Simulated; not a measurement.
# A GaN/AlN heterostructure: alignment and tunnelling, part 4 of 5

Aim: the band alignment of GaN/AlN and what a thin layer of the second crystal passes. The lead is GaN zinc blende(001) and the layer set into it AlN zinc blende(001), on a common net of side 3.217 Å (+0.0 % and +3.4 % against typed lattice constants near PBE's). Layer spacings come from each crystal relaxed along the normal on that net, and the joins take bond lengths estimated from both crystals. The first steps treat the bulk crystals alone. A measured valence offset exists (0.60 eV, GaN higher) and is compared at the end.

PBE DFT, plane waves, PAW files (the session's first sound run).

So far. Step 9 (T(E) of the stack, stack GaN 16 / AlN 10, barrier …): At the listed wavevectors the lead's channels close after +0.06 eV and open again at +1.62 eV (grid energies). At +1.82 eV, 0.2 eV over the upper of these grid energies, the mean transmission is 0.019, and at -0.14 eV it is 0.073. In the worse lead the potential repeats within 1.5 meV, which the program lets pass. Step 11 (Aligning the bands): The valence offset is -0.72 eV.

### Step 13. Relaxing the interfaces

This step: PBE DFT, plane waves, PAW files.

The stack is relaxed at a fixed cell, since the spacings at the joins were only estimated. The total length stays as laid. The atoms in the middle of the lead are held.

Contents of input.yaml:

```yaml
crystal:
  lattice:
    - [3.217, 0.0, 0.0]
    - [0.0, 3.217, 0.0]
    - [1.6085, 1.6085, 28.7775274909]
  atoms:
    - { symbol: Ga, position: [0.0, 0.0, 0.0] }
    - { symbol: "N", position: [0.4802476557, -0.0197523443, 0.0395046886] }
    - { symbol: Ga, position: [0.4604953114, 0.4604953114, 0.0790093773] }
    - { symbol: "N", position: [-0.0592570329, 0.4407429671, 0.1185140659] }
    - { symbol: Ga, position: [-0.0790093773, -0.0790093773, 0.1580187545] }
    - { symbol: "N", position: [0.4012382784, -0.0987617216, 0.1975234432] }
    - { symbol: Ga, position: [0.3814859341, 0.3814859341, 0.2370281318] }
    - { symbol: "N", position: [-0.1382664102, 0.3617335898, 0.2765328204] }
    - { symbol: Ga, position: [-0.1580187545, -0.1580187545, 0.3160375091] }
    - { symbol: "N", position: [0.3222289012, -0.1777710988, 0.3555421977] }
    - { symbol: Ga, position: [0.3024765568, 0.3024765568, 0.3950468863] }
    - { symbol: "N", position: [-0.2172757875, 0.2827242125, 0.434551575] }
    - { symbol: Ga, position: [-0.2370281318, -0.2370281318, 0.4740562636] }
    - { symbol: "N", position: [0.2432195239, -0.2567804761, 0.5135609522] }
    - { symbol: Ga, position: [0.2234671796, 0.2234671796, 0.5530656408] }
    - { symbol: "N", position: [-0.2962851647, 0.2037148353, 0.5925703295] }
    - { symbol: Al, position: [-0.3152124288, -0.3152124288, 0.6304248576] }
    - { symbol: "N", position: [0.1663928853, -0.3336071147, 0.6672142293] }
    - { symbol: Al, position: [0.1479981995, 0.1479981995, 0.704003601] }
    - { symbol: "N", position: [-0.3703964863, 0.1296035137, 0.7407929727] }
    - { symbol: Al, position: [-0.3887911722, -0.3887911722, 0.7775823444] }
    - { symbol: "N", position: [0.092814142, -0.407185858, 0.8143717161] }
    - { symbol: Al, position: [0.0744194561, 0.0744194561, 0.8511610878] }
    - { symbol: "N", position: [-0.4439752297, 0.0560247703, 0.8879504595] }
    - { symbol: Al, position: [-0.4623699156, -0.4623699156, 0.9247398312] }
    - { symbol: "N", position: [0.0192353986, -0.4807646014, 0.9615292029] }
kpoints:
  mp_grid: { grid: [8, 8, 1] }
scf:
  occupations: { method: fixed }
  max_iter: 120
hamiltonian:
  xc: pbe
output:
  eigenvalues: false
  forces: true
relax:
  f_tol: 0.03
  max_steps: 40
  constraints: [{ sites: [2, 3, 4, 5, 6, 7, 8, 9, 10, 11, 12, 13] }]
```

Command:

```console
dft run input.yaml --threads 4 --pin off --max-ram 16384MiB --backend cpu --events-out ev --progress --plain --runs-dir out
```

Numbers of over 12 decimals in the logs are rounded to 6 here.

What it wrote:

```text
[...]
settings of this run that can trade accuracy for cost: output.eigenvalues: false. Do not mix this run's numbers with those of runs without the same settings; the input reference describes each key
[...]
Crystal: 26 atoms, lattice volume = 297.821 Å³
Basis set: ecut = 420 eV, 5837 PW (Γ), exchange–correlation on 48×48×400 points (8 copies of the dense FFT grid, shifted against one another)
Bands: 118, of which v1, the nominal top of the filled ones, is band 92 counted from 1 (91 counted from 0)
Symmetry: 1 space group operations
k-points: 34 of 64 (time reversal used)
[...]
SCF iter   1: F=—  HF=-37964.127689 eV  |F-HF|=—  |Δ(HF+E_count)|=         —  Δρ=8.98e-4  dr2=2.76e-2  ethr=1.77e-3  ⟨swp⟩=5.0  Hψ=12873  notcnv=0  defer=792
[...]
SCF iter   6: F=-37964.124433 eV  HF=-37964.124433 eV  |F-HF|=3.33e-7  |Δ(HF+E_count)|=   1.15e-6  Δρ=1.72e-5  dr2=5.39e-7  ethr=4.38e-9  ⟨swp⟩=2.0  Hψ=11433  notcnv=0
SCF 1 converged in 6 iterations: F = -37964.124433 eV  dr2 = 5.39e-7
[...]
relax step   1: F+E_penalty+E_count = -37964.12443298 eV  Δ(F+E_penalty+E_count) = +0.000e0 eV  max|allowed force component| = 6.010e-1 eV/Å  Δτ_max = 0.0000 Å  (6 SCF iters, dr2 threshold 2.25e-5 eV, accepted)
[...]
SCF iter   5: F=-37964.143107 eV  HF=-37964.143110 eV  |F-HF|=2.57e-6  |Δ(HF+E_count)|=   1.54e-6  Δρ=3.57e-5  dr2=3.25e-6  ethr=1.23e-8  ⟨swp⟩=3.9  Hψ=11379  notcnv=0
SCF 2 converged in 5 iterations: F = -37964.143107 eV  dr2 = 3.25e-6
relax step   2: F+E_penalty+E_count = -37964.14310707 eV  Δ(F+E_penalty+E_count) = -1.867e-2 eV  max|allowed force component| = 2.735e-1 eV/Å  Δτ_max = 0.0254 Å  (5 SCF iters, dr2 threshold 2.26e-5 eV, accepted)
SCF iter   1: F=—  HF=-37964.148424 eV  |F-HF|=—  |Δ(HF+E_count)|=         —  Δρ=1.13e-3  dr2=4.81e-3  ethr=2.32e-5  ⟨swp⟩=3.5  Hψ=7685  notcnv=0  defer=714
[...]
SCF iter   5: F=-37964.147238 eV  HF=-37964.147239 eV  |F-HF|=1.17e-6  |Δ(HF+E_count)|=   3.56e-7  Δρ=2.43e-5  dr2=1.50e-6  ethr=2.54e-9  ⟨swp⟩=4.0  Hψ=13144  notcnv=0
SCF 3 converged in 5 iterations: F = -37964.147238 eV  dr2 = 1.50e-6
[...]
relax step   3: F+E_penalty+E_count = -37964.14723804 eV  Δ(F+E_penalty+E_count) = -4.131e-3 eV  max|allowed force component| = 4.411e-3 eV/Å  Δτ_max = 0.0186 Å  (5 SCF iters, dr2 threshold 4.67e-6 eV, accepted)
[...]
SCF iter   3: F=-37964.147239 eV  HF=-37964.147239 eV  |F-HF|=3.69e-8  |Δ(HF+E_count)|=   4.52e-8  Δρ=5.69e-6  dr2=9.04e-8  ethr=5.43e-11  ⟨swp⟩=3.9  Hψ=11262  notcnv=0
SCF 4 converged in 3 iterations: F = -37964.147239 eV  dr2 = 9.04e-8
relax step   4: F+E_penalty+E_count = -37964.14723899 eV  Δ(F+E_penalty+E_count) = -9.492e-7 eV  max|allowed force component| = 4.575e-3 eV/Å  Δτ_max = 0.0000 Å  (3 SCF iters, accepted)
SCF converged after 3 iterations
Free energy (F): -37964.147239 eV
[...]
Internal energy: -37964.147239 eV  (E = F + TS)
E sigma→0 (E₀):  -37964.147239 eV
Fermi energy:    8.391599 eV
[...]
--- Forces (eV/Å), atoms counted from 1 ---
  atom   1  Ga    -0.00000214     0.00000168     0.00222363
  atom   2  N      0.00000193    -0.00000261     0.00057726
  atom   3  Ga    -0.00001162    -0.00002332    -0.00437100
  atom   4  N     -0.00001444     0.00000010    -0.00203652
  atom   5  Ga     0.00000384    -0.00000559     0.00075371
  atom   6  N     -0.00000721     0.00000497    -0.00037443
  atom   7  Ga     0.00000594    -0.00000625     0.00021216
  atom   8  N     -0.00000597     0.00000628     0.00003856
  atom   9  Ga     0.00000569    -0.00000669    -0.00025481
  atom  10  N     -0.00000484     0.00000695     0.00045311
  atom  11  Ga     0.00000548    -0.00000553    -0.00078272
  atom  12  N     -0.00000213     0.00000901     0.00210663
  atom  13  Ga     0.00000936    -0.00000221     0.00347253
  atom  14  N      0.00001490     0.00002190    -0.00118500
  atom  15  Ga    -0.00000149     0.00000254     0.00315619
  atom  16  N      0.00000176     0.00000251    -0.00184483
  atom  17  Al     0.00000488    -0.00000275    -0.00182522
  atom  18  N     -0.00000094     0.00000753    -0.00021974
  atom  19  Al     0.00000364    -0.00000380     0.00114744
  atom  20  N     -0.00000223     0.00000237    -0.00007813
  atom  21  Al     0.00000416    -0.00000297    -0.00001771
  atom  22  N     -0.00000332     0.00000310    -0.00032605
  atom  23  Al     0.00000379    -0.00000316     0.00140760
  atom  24  N     -0.00000587     0.00000102     0.00145078
  atom  25  Al     0.00000440    -0.00000326    -0.00457504
  atom  26  N     -0.00000582    -0.00000179     0.00079730
  max |Σ_I F_I| component: 9.43e-5 eV/Å
--- Relaxed structure (4 steps of the walk, 4 accepted, 0 SCFs on fresh bases) ---
  F+E_penalty+E_count = -37964.14723899 eV   max|allowed force component| = 4.575e-3 eV/Å
  atoms:
    - { symbol: Ga, position: [4.546049381886156e-5, 4.4878852723398673e-5, -9.466699601405685e-5] }
    - { symbol: N, position: [0.480247, -0.019752, 0.039503] }
    - { symbol: Ga, position: [0.46049531135, 0.46049531135, 0.0790093773] }
    - { symbol: N, position: [-0.059257, 0.440743, 0.118514] }
    - { symbol: Ga, position: [-0.079009, -0.079009, 0.1580187545] }
    - { symbol: N, position: [0.401238, -0.098762, 0.197523] }
    - { symbol: Ga, position: [0.3814859341, 0.3814859341, 0.237028] }
    - { symbol: N, position: [-0.1382664102, 0.361734, 0.276533] }
    - { symbol: Ga, position: [-0.158019, -0.158019, 0.3160375091] }
    - { symbol: N, position: [0.322229, -0.177771, 0.355542] }
    - { symbol: Ga, position: [0.302477, 0.302477, 0.395047] }
    - { symbol: N, position: [-0.2172757875, 0.282724, 0.434552] }
    - { symbol: Ga, position: [-0.2370281318, -0.2370281318, 0.474056] }
    - { symbol: N, position: [0.243220, -0.256780, 0.5135609522] }
    - { symbol: Ga, position: [0.223425, 0.223423, 0.553154] }
    - { symbol: N, position: [-0.296533, 0.203467, 0.593071] }
    - { symbol: Al, position: [-0.314706, -0.314705, 0.629414] }
    - { symbol: N, position: [0.166934, -0.333065, 0.666132] }
    - { symbol: Al, position: [0.148534, 0.148534, 0.702932] }
    - { symbol: N, position: [-0.369867, 0.130134, 0.739733] }
    - { symbol: Al, position: [-0.388267, -0.388266, 0.776531] }
    - { symbol: N, position: [0.093334, -0.406665, 0.813330] }
    - { symbol: Al, position: [0.074933, 0.074935, 0.850129] }
    - { symbol: N, position: [-0.443470, 0.056531, 0.886935] }
    - { symbol: Al, position: [-0.461834, -0.461833, 0.923663] }
    - { symbol: N, position: [0.019997, -0.480002, 0.959999] }
[...]
```

Wall time 87 s (4 threads of Arm Neoverse V1, shared host); peak memory 1.5 GiB; 5.7 min of CPU time.

Relaxation path:

```csv
step,energy less that of the first step (eV),largest force component (eV/Å)
1,0.0000,0.6010
2,-0.0187,0.2735
3,-0.0228,0.0044
4,-0.0228,0.0046
```

The atoms that moved most (Å):

```csv
atom,dx,dy,dz,length
N26,0.000,0.000,-0.044,0.044
N18,0.000,0.000,-0.031,0.031
Al25,0.000,0.000,-0.031,0.031
Al19,0.000,0.000,-0.031,0.031
N20,0.000,0.000,-0.031,0.031
Al21,0.000,0.000,-0.030,0.030
N22,0.000,0.000,-0.030,0.030
Al23,0.000,0.000,-0.030,0.030
```

The relaxed structure:

```cif
data_structure
_symmetry_space_group_name_H-M 'P 1'
_symmetry_Int_Tables_number 1
_cell_length_a 3.2170
_cell_length_b 3.2170
_cell_length_c 28.8673
_cell_angle_alpha 86.806
_cell_angle_beta 86.806
_cell_angle_gamma 90.000
_cell_volume 297.82
loop_
_atom_site_label
_atom_site_type_symbol
_atom_site_fract_x
_atom_site_fract_y
_atom_site_fract_z
_atom_site_occupancy
Ga1 Ga 0.00005 0.00004 0.99991 1
N2 N 0.48025 0.98025 0.03950 1
Ga3 Ga 0.46050 0.46050 0.07901 1
N4 N 0.94074 0.44074 0.11851 1
Ga5 Ga 0.92099 0.92099 0.15802 1
N6 N 0.40124 0.90124 0.19752 1
Ga7 Ga 0.38149 0.38149 0.23703 1
N8 N 0.86173 0.36173 0.27653 1
Ga9 Ga 0.84198 0.84198 0.31604 1
N10 N 0.32223 0.82223 0.35554 1
Ga11 Ga 0.30248 0.30248 0.39505 1
N12 N 0.78272 0.28272 0.43455 1
Ga13 Ga 0.76297 0.76297 0.47406 1
N14 N 0.24322 0.74322 0.51356 1
Ga15 Ga 0.22342 0.22342 0.55315 1
N16 N 0.70347 0.20347 0.59307 1
Al17 Al 0.68529 0.68529 0.62941 1
N18 N 0.16693 0.66693 0.66613 1
Al19 Al 0.14853 0.14853 0.70293 1
N20 N 0.63013 0.13013 0.73973 1
Al21 Al 0.61173 0.61173 0.77653 1
N22 N 0.09333 0.59333 0.81333 1
Al23 Al 0.07493 0.07493 0.85013 1
N24 N 0.55653 0.05653 0.88693 1
Al25 Al 0.53817 0.53817 0.92366 1
N26 N 0.02000 0.52000 0.96000 1
```

Numbers from this step:

```
free energy  : -37964.1472 eV
Fermi energy : 8.392 eV
```

The largest force component on a free atom ends at 0.0046 eV/Å.

### Step 14. T(E) with relaxed joins, stack GaN 16 / AlN 10, barrier thickness 10.64 Å

This step: PBE DFT, plane waves, PAW files; ballistic transmission by layer matching, the first crystal as both leads.

T(E) again on the relaxed positions.

Contents of input.yaml:

```yaml
crystal:
  lattice:
    - [3.217, 0.0, 0.0]
    - [0.0, 3.217, 0.0]
    - [1.6085, 1.6085, 28.7775274909]
  atoms:
    - { symbol: Ga, position: [4.54605e-05, 4.48789e-05, -9.4667e-05] }
    - { symbol: "N", position: [0.4802468266, -0.0197518898, 0.0395029292] }
    - { symbol: Ga, position: [0.4604953114, 0.4604953114, 0.0790093773] }
    - { symbol: "N", position: [-0.0592570329, 0.4407429671, 0.1185140659] }
    - { symbol: Ga, position: [-0.0790093772, -0.0790093772, 0.1580187545] }
    - { symbol: "N", position: [0.4012382784, -0.0987617216, 0.1975234432] }
    - { symbol: Ga, position: [0.3814859341, 0.3814859341, 0.2370281318] }
    - { symbol: "N", position: [-0.1382664102, 0.3617335898, 0.2765328204] }
    - { symbol: Ga, position: [-0.1580187545, -0.1580187545, 0.3160375091] }
    - { symbol: "N", position: [0.3222289012, -0.1777710989, 0.3555421977] }
    - { symbol: Ga, position: [0.3024765569, 0.3024765569, 0.3950468863] }
    - { symbol: "N", position: [-0.2172757875, 0.2827242125, 0.434551575] }
    - { symbol: Ga, position: [-0.2370281318, -0.2370281318, 0.4740562636] }
    - { symbol: "N", position: [0.2432195239, -0.2567804761, 0.5135609522] }
    - { symbol: Ga, position: [0.2234246529, 0.2234230968, 0.553154378] }
    - { symbol: "N", position: [-0.2965333725, 0.203466917, 0.5930705156] }
    - { symbol: Al, position: [-0.3147061206, -0.3147050548, 0.6294136678] }
    - { symbol: "N", position: [0.166934225, -0.3330653114, 0.666132448] }
    - { symbol: Al, position: [0.1485335853, 0.1485344977, 0.7029323797] }
    - { symbol: "N", position: [-0.3698668447, 0.1301337328, 0.7397328011] }
    - { symbol: Al, position: [-0.3882666158, -0.3882656232, 0.7765311118] }
    - { symbol: "N", position: [0.0933339198, -0.4066653979, 0.8133296241] }
    - { symbol: Al, position: [0.0749334254, 0.0749345242, 0.8501293864] }
    - { symbol: "N", position: [-0.4434695128, 0.0565312414, 0.8869348216] }
    - { symbol: Al, position: [-0.4618343681, -0.461832929, 0.9236627099] }
    - { symbol: "N", position: [0.0199969262, -0.4800022389, 0.959999361] }
kpoints:
  mp_grid: { grid: [8, 8, 1] }
scf:
  occupations: { method: fixed }
  max_iter: 120
hamiltonian:
  xc: pbe
output:
  eigenvalues: true
  transmission:
    leads: [[7, 9]]
    kpoints: [[0.0, 0.0]]
    e_range: [-1.5, 3.5]
    de: 0.06
  write_potential: true
  write_density: true
  volumetric_format: npy
checkpoint:
  write: relaxed.run
  compress: false
  write_wavefunctions: false
```

What it wrote:

```text
Warning: the atoms were moved onto the symmetric positions of the space group found under crystal.symmetry.tolerance 1.0e-5 (fractional; no operation is sought that the atoms, as they stand in a round, miss by more than twice it, and no atom is moved by as much as it), and the run uses the moved positions. Before a round's move an operation carried an atom to 3.09e-4 Å from where it should land, the largest such dist [...]
[...]
Crystal: 26 atoms, lattice volume = 297.821 Å³
Basis set: ecut = 420 eV, 5837 PW (Γ)
Bands: 118, of which v1, the nominal top of the filled ones, is band 92 counted from 1 (91 counted from 0)
Symmetry: 2 space group operations
k-points: 21 of 64 (time reversal used)
[...]
SCF iter   1: F=—  HF=-37964.147695 eV  |F-HF|=—  |Δ(HF+E_count)|=         —  Δρ=8.33e-4  dr2=1.31e-2  ethr=1.77e-3  ⟨swp⟩=4.9  Hψ=8130  notcnv=0  defer=487
[...]
SCF iter   7: F=-37964.147250 eV  HF=-37964.147250 eV  |F-HF|=2.12e-8  |Δ(HF+E_count)|=   3.93e-7  Δρ=4.84e-6  dr2=5.71e-8  ethr=5.43e-11  ⟨swp⟩=14.6  Hψ=12280  notcnv=0
SCF 1 converged in 7 iterations: F = -37964.147250 eV  dr2 = 5.71e-8
[...]
transmission: 7 of 38 steps passed
transmission: 11 of 38 steps passed
[...]
transmission: 38 of 38 steps passed
SCF converged after 7 iterations
Free energy (F): -37964.147250 eV
[...]
Internal energy: -37964.147250 eV  (E = F + TS)
E sigma→0 (E₀):  -37964.147250 eV
Fermi energy:    8.391622 eV
[...]
--- Band table (eV; the first three rows and the last of 21) ---
  k-point 0: bands = [... 88 lower, 8.1743, 8.3255, 8.3916, 8.3916, 10.2904, 11.0188, 11.2656, 11.5318, ... 22 higher]
  k-point 1: bands = [... 88 lower, 8.1524, 8.1828, 8.2467, 8.3527, 11.0737, 11.4872, 11.7717, 11.9730, ... 22 higher]
  k-point 2: bands = [... 88 lower, 7.8719, 7.8933, 8.0610, 8.2129, 12.2298, 12.3210, 12.5782, 12.8095, ... 22 higher]
  k-point 20: bands = [... 88 lower, 6.1012, 6.1143, 6.1171, 6.1262, 11.4806, 11.5159, 11.8802, 12.1477, ... 22 higher]
--- Transmission ---
  basis      : 89 plane waves across, 38 finite elements along
  points     : 1, as listed
[...]
channels       : 0.000000e0 a spin
[...]
slowest decay  : 0.1184 /Å at (0.0000, 0.0000)
  junction   : crystal 0 to crystal 0, 9.04 to 35.54 Å
    transmission   : 0.000000e0 a spin
[...]
```

Wall time 31 s (4 threads); peak memory 1.3 GiB; 2 min of CPU time.

This step gave:

```
gap on the k-mesh                : 1.899 eV
potential step in the lower lead : 0.4 meV
```

One spin. Table of transmission, mean over the listed wavevectors by energy, zero at the highest filled level on the SCF mesh:

```csv
energy (eV),"transmission, mean over the listed wavevectors"
-1.50,2.87
-1.32,2.72
-1.14,2.37
-0.96,2.64
-0.90,2.67
-0.84,2.04
-0.66,0.556
-0.48,0.301
-0.30,0.197
-0.12,0.123
0.00,0.0637
0.06,0.0174
0.24,0
0.36,0
0.54,0
0.72,0
0.90,0
1.08,0
1.26,0
1.44,0
1.62,2.1e-4
1.74,0.00806
1.92,0.0188
2.10,0.0299
2.28,0.0426
2.46,0.0581
2.64,0.0760
2.82,0.0501
2.94,0.223
3.12,0.261
3.30,0.394
3.48,1.01
```

At the listed wavevectors the lead's channels close after +0.06 eV and open again at +1.62 eV (grid energies). At +1.82 eV, 0.2 eV over the upper of these grid energies, the mean transmission is 0.013, and at -0.14 eV it is 0.13. In the worse lead the potential repeats within 0.4 meV, which the program lets pass.

### Step 15. Band offsets on the relaxed joins

This step: Band offsets by the line-up of averaged potentials, PBE DFT, plane waves, PAW files.

The spacings at the joins set the interface dipole, so the alignment is repeated on the relaxed stack.

Contents of align.yaml:

```yaml
offset:
  left: { bulk: { run: GaN.run }, window: [6.229, 10.776], period: 2.2737 }
  right: { bulk: { run: AlN.run }, window: [21.158, 24.703], period: 2.1174 }
  interface: { run: relaxed.run, axis: 3 }
```

Command:

```console
dft align-bands align.yaml -- --threads 4 --pin off
```

What it wrote:

```text
valence offset -0.504 eV, conduction offset +0.922 eV (right less left)
[...]
line-up +0.1566 eV
```

It took 0.08 s on 4 threads.

This step gave:

| Quantity | Value |
| --- | --- |
| valence-band offset | -0.5036 eV |
| conduction-band offset | 0.9221 eV |
| line-up of the mean potentials | 0.1566 eV |
| climb of the potential across the left window | -1.96e-4 eV |
| climb of the potential across the right window | -0.001750 eV |

The valence offset is -0.50 eV. Inside the windows the averaged potential varies by 0.0024 eV at most, within the program's limit of 0.03 eV. By hand: the valence edge lies +4.103 eV from the mean potential in the first crystal and +3.443 eV in the second, and the means differ by +0.157 eV across the join, so the offset is (+3.443) − (+4.103) + (+0.157) = -0.504 eV.

(Continued in part 5 of 5.)

[Logs are printed without paths, hosts, clocks, repeated set-up lines and the standing remarks that a program may print on its own settings, such as how far it seeks lower states.]

[Hosts, paths, dates, database ids (printed as entryN), source tags and the programs' standing remarks are cut or masked in the printed files.]
